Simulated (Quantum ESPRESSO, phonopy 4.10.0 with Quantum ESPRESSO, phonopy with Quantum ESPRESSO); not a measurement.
# WSe2, 2 layers: zone-centre modes from displaced atoms, part 2 of 2

Is this structure of WSe2, 2 layers stable at the zone centre?

Quantum ESPRESSO 7.5; DFT LDA, plane waves, GBRV ultrasoft pseudopotentials (first level; the others are named where they enter).

So far. Step 4 (Force constants by phonopy, Quantum ESPRESSO LDA (own …): The lowest optical mode at Γ lies at 18 cm⁻¹. The 3 lowest optical modes, in which whole layers slide or breathe, lie at 18 and 28 cm⁻¹.

### Step 7. From forces to phonons, Quantum ESPRESSO PBEsol (own cell)

Level of this step: DFT PBEsol, plane waves, GBRV ultrasoft pseudopotentials (phonopy 4.10.0 with Quantum ESPRESSO).

Input file phonons.py:

```python
import numpy as np
import phonopy

ph = phonopy.load('phonopy_disp.yaml', produce_fc=False, is_nac=False)
f = np.load('forces.npy')
ph.forces = f - f.mean(axis=1, keepdims=True)
ph.produce_force_constants()
ph.symmetrize_force_constants()
ph.run_qpoints([[0, 0, 0]])
print('THz', np.round(ph.qpoints.frequencies[0], 3))
ph.set_irreps([0, 0, 0], degeneracy_tolerance=0.05)
ph.show_irreps()
```

On the command line:

```bash
$ python phonons.py
```

The log of the run:

```text
THz [-0.    -0.     0.     0.418  0.418  0.606  5.197  5.197  5.214  5.214
  7.392  7.392  7.393  7.393  7.436  7.452  9.234  9.241]

-------------------------------
  Irreducible representations
-------------------------------
q-point: [0. 0. 0.]
Point group: -3m
Point group at q-point: -3m

Original rotation matrices:

     1         2         3         4         5         6
 --------  --------  --------  --------  --------  --------
  1  0  0  -1  0  0   0 -1  0   0  1  0  -1  1  0   1 -1  0
  0  1  0   0 -1  0   1 -1  0  -1  1  0  -1  0  0   1  0  0
  0  0  1   0  0 -1   0  0  1   0  0 -1   0  0  1   0  0 -1

     7         8         9        10        11        12
 --------  --------  --------  --------  --------  --------
  0  1  0   0 -1  0   1 -1  0  -1  1  0  -1  0  0   1  0  0
  1  0  0  -1  0  0   0 -1  0   0  1  0  -1  1  0   1 -1  0
  0  0 -1   0  0  1   0  0 -1   0  0  1   0  0 -1   0  0  1

Transformation matrix:

 1.000  0.000  0.000
 0.000  1.000  0.000
 0.000  0.000  1.000

Rotation matrices after transformation matrix:

     E         i        C3        S6        C3        S6
 --------  --------  --------  --------  --------  --------
  1  0  0  -1  0  0   0 -1  0   0  1  0  -1  1  0   1 -1  0
  0  1  0   0 -1  0   1 -1  0  -1  1  0  -1  0  0   1  0  0
  0  0  1   0  0 -1   0  0  1   0  0 -1   0  0  1   0  0 -1

    C2'       sgd       C2'       sgd       C2'       sgd
 --------  --------  --------  --------  --------  --------
  0  1  0   0 -1  0   1 -1  0  -1  1  0  -1  0  0   1  0  0
  1  0  0  -1  0  0   0 -1  0   0  1  0  -1  1  0   1 -1  0
  0  0 -1   0  0  1   0  0 -1   0  0  1   0  0 -1   0  0  1

Character table:

  1 (  -0.000): Not found. Try adjusting tolerance value in IRREPS.
    ( 3,   0.0) ( 3, 180.0) ( 0,   0.0) ( 0,   0.0) ( 0,   0.0) ( 0,   0.0)
    ( 1, 180.0) ( 1,   0.0) ( 1, 180.0) ( 1,   0.0) ( 1, 180.0) ( 1,   0.0)

  4 (   0.418): Eg
    ( 2,   0.0) ( 2,   0.0) ( 1, 180.0) ( 1, 180.0) ( 1, 180.0) ( 1, 180.0)
    ( 0,   0.0) ( 0,   0.0) ( 0,   0.0) ( 0,   0.0) ( 0,   0.0) ( 0,   0.0)

  6 (   0.606): A1g
    ( 1,   0.0) ( 1,   0.0) ( 1,   0.0) ( 1,   0.0) ( 1,   0.0) ( 1,   0.0)
    ( 1,   0.0) ( 1,   0.0) ( 1,   0.0) ( 1,   0.0) ( 1,   0.0) ( 1,   0.0)

  7 (   5.197): Not found. Try adjusting tolerance value in IRREPS.
    ( 4,   0.0) ( 0,   0.0) ( 2, 180.0) ( 0,   0.0) ( 2, 180.0) ( 0,   0.0)
    ( 0,   0.0) ( 0,   0.0) ( 0,   0.0) ( 0,   0.0) ( 0,   0.0) ( 0,   0.0)

 11 (   7.392): Not found. Try adjusting tolerance value in IRREPS.
    ( 6,   0.0) ( 0,   0.0) ( 0,   0.0) ( 0,   0.0) ( 0,   0.0) ( 0,   0.0)
    ( 0,   0.0) ( 2,   0.0) ( 0,   0.0) ( 2,   0.0) ( 0,   0.0) ( 2,   0.0)

 17 (   9.234): Not found. Try adjusting tolerance value in IRREPS.
    ( 2,   0.0) ( 0,   0.0) ( 2,   0.0) ( 0,   0.0) ( 2,   0.0) ( 0,   0.0)
    ( 0,   0.0) ( 2,   0.0) ( 0,   0.0) ( 2,   0.0) ( 0,   0.0) ( 2,   0.0)
```

Worked out from the results:

```yaml
highest_optical_zone_centre_mode_no_lo_to_term: 308.2 cm⁻¹
lowest_optical_zone_centre_mode: 13.94 cm⁻¹
```

No LO-TO term; unit eigenvectors of the mass-weighted matrix. The modes at Γ (shares of kinetic energy by element, %):

```csv
mode,frequency (cm⁻¹),W %,Se %
1,0.0,54,46
2,0.0,54,46
3,0.0,54,46
4,13.9,54,46
5,13.9,54,46
6,20.2,54,46
7,173.4,0,100
8,173.4,0,100
9,173.9,0,100
10,173.9,0,100
11,246.6,46,54
12,246.6,46,54
13,246.6,46,54
14,246.6,46,54
15,248.1,0,100
16,248.6,0,100
17,308.0,46,54
18,308.2,46,54
```

Displacements in mode 5 (13.9 cm⁻¹), the largest set to 1:
```
W1   0.99  0.22  0.00
W2  -0.99 -0.22  0.00
Se3  0.98  0.21  0.00
Se4  1.00  0.22  0.00
Se5 -1.00 -0.22  0.00
Se6 -0.98 -0.21  0.00
```

Displacements in mode 17 (308.0 cm⁻¹), the largest set to 1:
```
W1   0.00  0.00  0.84
W2   0.00  0.00  0.84
Se3  0.00  0.00 -0.96
Se4  0.00  0.00 -1.00
Se5  0.00  0.00 -1.00
Se6  0.00  0.00 -0.96
```

The highest optical mode goes from 312 cm⁻¹ in the first level to 308 cm⁻¹, in a cell 1.3 % larger, which alone would push it that way. The 3 lowest optical modes, in which whole layers slide or breathe, lie at 14 and 20 cm⁻¹.

### Step 8. Side by side: Quantum ESPRESSO LDA GBRV ultrasoft 40 (own cell) and Quantum ESPRESSO PBEsol GBRV ultrasoft 40 (own cell)

Modes are matched by rank at each shared wavevector, so modes of unlike symmetry can be paired where their order differs.

Worked out from the results:

- root-mean-square difference: 3.67 cm⁻¹
- largest difference: 7.53 cm⁻¹

The 12 of 15 modes that differ most. Frequencies side by side:

```csv
q (reciprocal lattice),mode,Quantum ESPRESSO LDA GBRV ultrasoft 40 (own cell) (cm⁻¹),Quantum ESPRESSO PBEsol GBRV ultrasoft 40 (own cell) (cm⁻¹)
0 0 0,4,18.01,13.94
0 0 0,5,18.01,13.94
0 0 0,6,27.74,20.21
0 0 0,9,176.5,173.9
0 0 0,11,249.7,246.6
0 0 0,12,249.7,246.6
0 0 0,13,249.8,246.6
0 0 0,14,249.8,246.6
0 0 0,15,251,248.1
0 0 0,16,252.4,248.6
0 0 0,17,311.4,308
0 0 0,18,312,308.2
```

The largest difference on the solved modes is 7.5 cm⁻¹, 2.4 % of the first level's highest frequency, between 28 and 20 cm⁻¹ as paired by rank.

### Step 9. All levels side by side

Results and cost are set side by side.

Optical modes at the zone centre, no LO-TO term; the CPU times of displaced-cell rows hold their relaxation where they had one. Levels:

```csv
level,volume (Å³/atom),highest (cm⁻¹),median (cm⁻¹),lowest optical (cm⁻¹),imaginary modes,CPU time (s)
Quantum ESPRESSO LDA GBRV ultrasoft 40 (own cell),37.85,312,249.7,18,0,5109
Quantum ESPRESSO PBEsol GBRV ultrasoft 40 (own cell),38.35,308.2,246.6,13.9,0,5502
```

The highest mode spans 308.2 to 312.0 cm⁻¹ over the rows.

### Step 10. Summary of results

| Property | Result |
| --- | --- |
| space group after relaxation | P-3m1 |
| highest and lowest optical mode, Quantum ESPRESSO LDA GBRV ultrasoft 40 (own cell) | 312 and 18 cm⁻¹ |
| highest and lowest optical mode, Quantum ESPRESSO PBEsol GBRV ultrasoft 40 (own cell) | 308 and 14 cm⁻¹ |
| highest optical zone-centre mode (no LO-TO term) (first level) | 312.0 cm⁻¹ |

What this shows: With Quantum ESPRESSO LDA the optical modes of WSe2 at the zone centre run from 18 to 312 cm⁻¹, so it is stable at Γ. Each in its own relaxed cell, Quantum ESPRESSO PBEsol GBRV ultrasoft 40 misses Quantum ESPRESSO LDA GBRV ultrasoft 40 by 1.2 % of its highest frequency (root mean square). The rigid-layer modes lie at 18 and 28 cm⁻¹ with LDA; 14 and 20 cm⁻¹ with PBEsol. The shear modes among them rest on in-plane shifts of a few thousandths of an Å and are less sure than the breathing modes. Where modes are paired by rank, a crossing of modes can hide larger changes than these shares show. No row of the table has an imaginary mode at the zone centre; other wavevectors were not solved. These are harmonic frequencies at zero temperature: anharmonic shifts and linewidths and thermal expansion are left out. Spin-orbit coupling is left out, which can matter for the heavy elements here. The sheet is repeated along c with vacuum between and no cut of the Coulomb interaction. The slab follows the bulk's usual stacking. Volumes include the vacuum, so their changes are changes of area. Without a dispersion term the binding between layers is left to the functional's own error: LDA binds by chance, gradient-corrected functionals hardly bind.

Measured cost of this study's runs, whether or not they are used above (Quantum ESPRESSO, WSe2, 6 atoms, k-mesh 9×9×1), all on 4 threads of Arm Neoverse V1, shared host:

| run | level | supercell | wall time |
| --- | --- | --- | --- |
| relax cell and atoms | LDA | – | 13 min |
| forces on displaced supercells | LDA | 1×1×1 | 8.5 min |
| forces on displaced supercells | PBEsol | 1×1×1 | 8.7 min |

[Host names and launcher messages were left out of these logs when they were recorded.]

[Logs are printed without paths, hosts, clocks, repeated set-up lines and the standing remarks that a program may print on its own settings, such as how far it seeks lower states.]

[Hosts, paths, dates, database ids (printed as entryN), source tags and the programs' standing remarks are cut or masked in the printed files.]
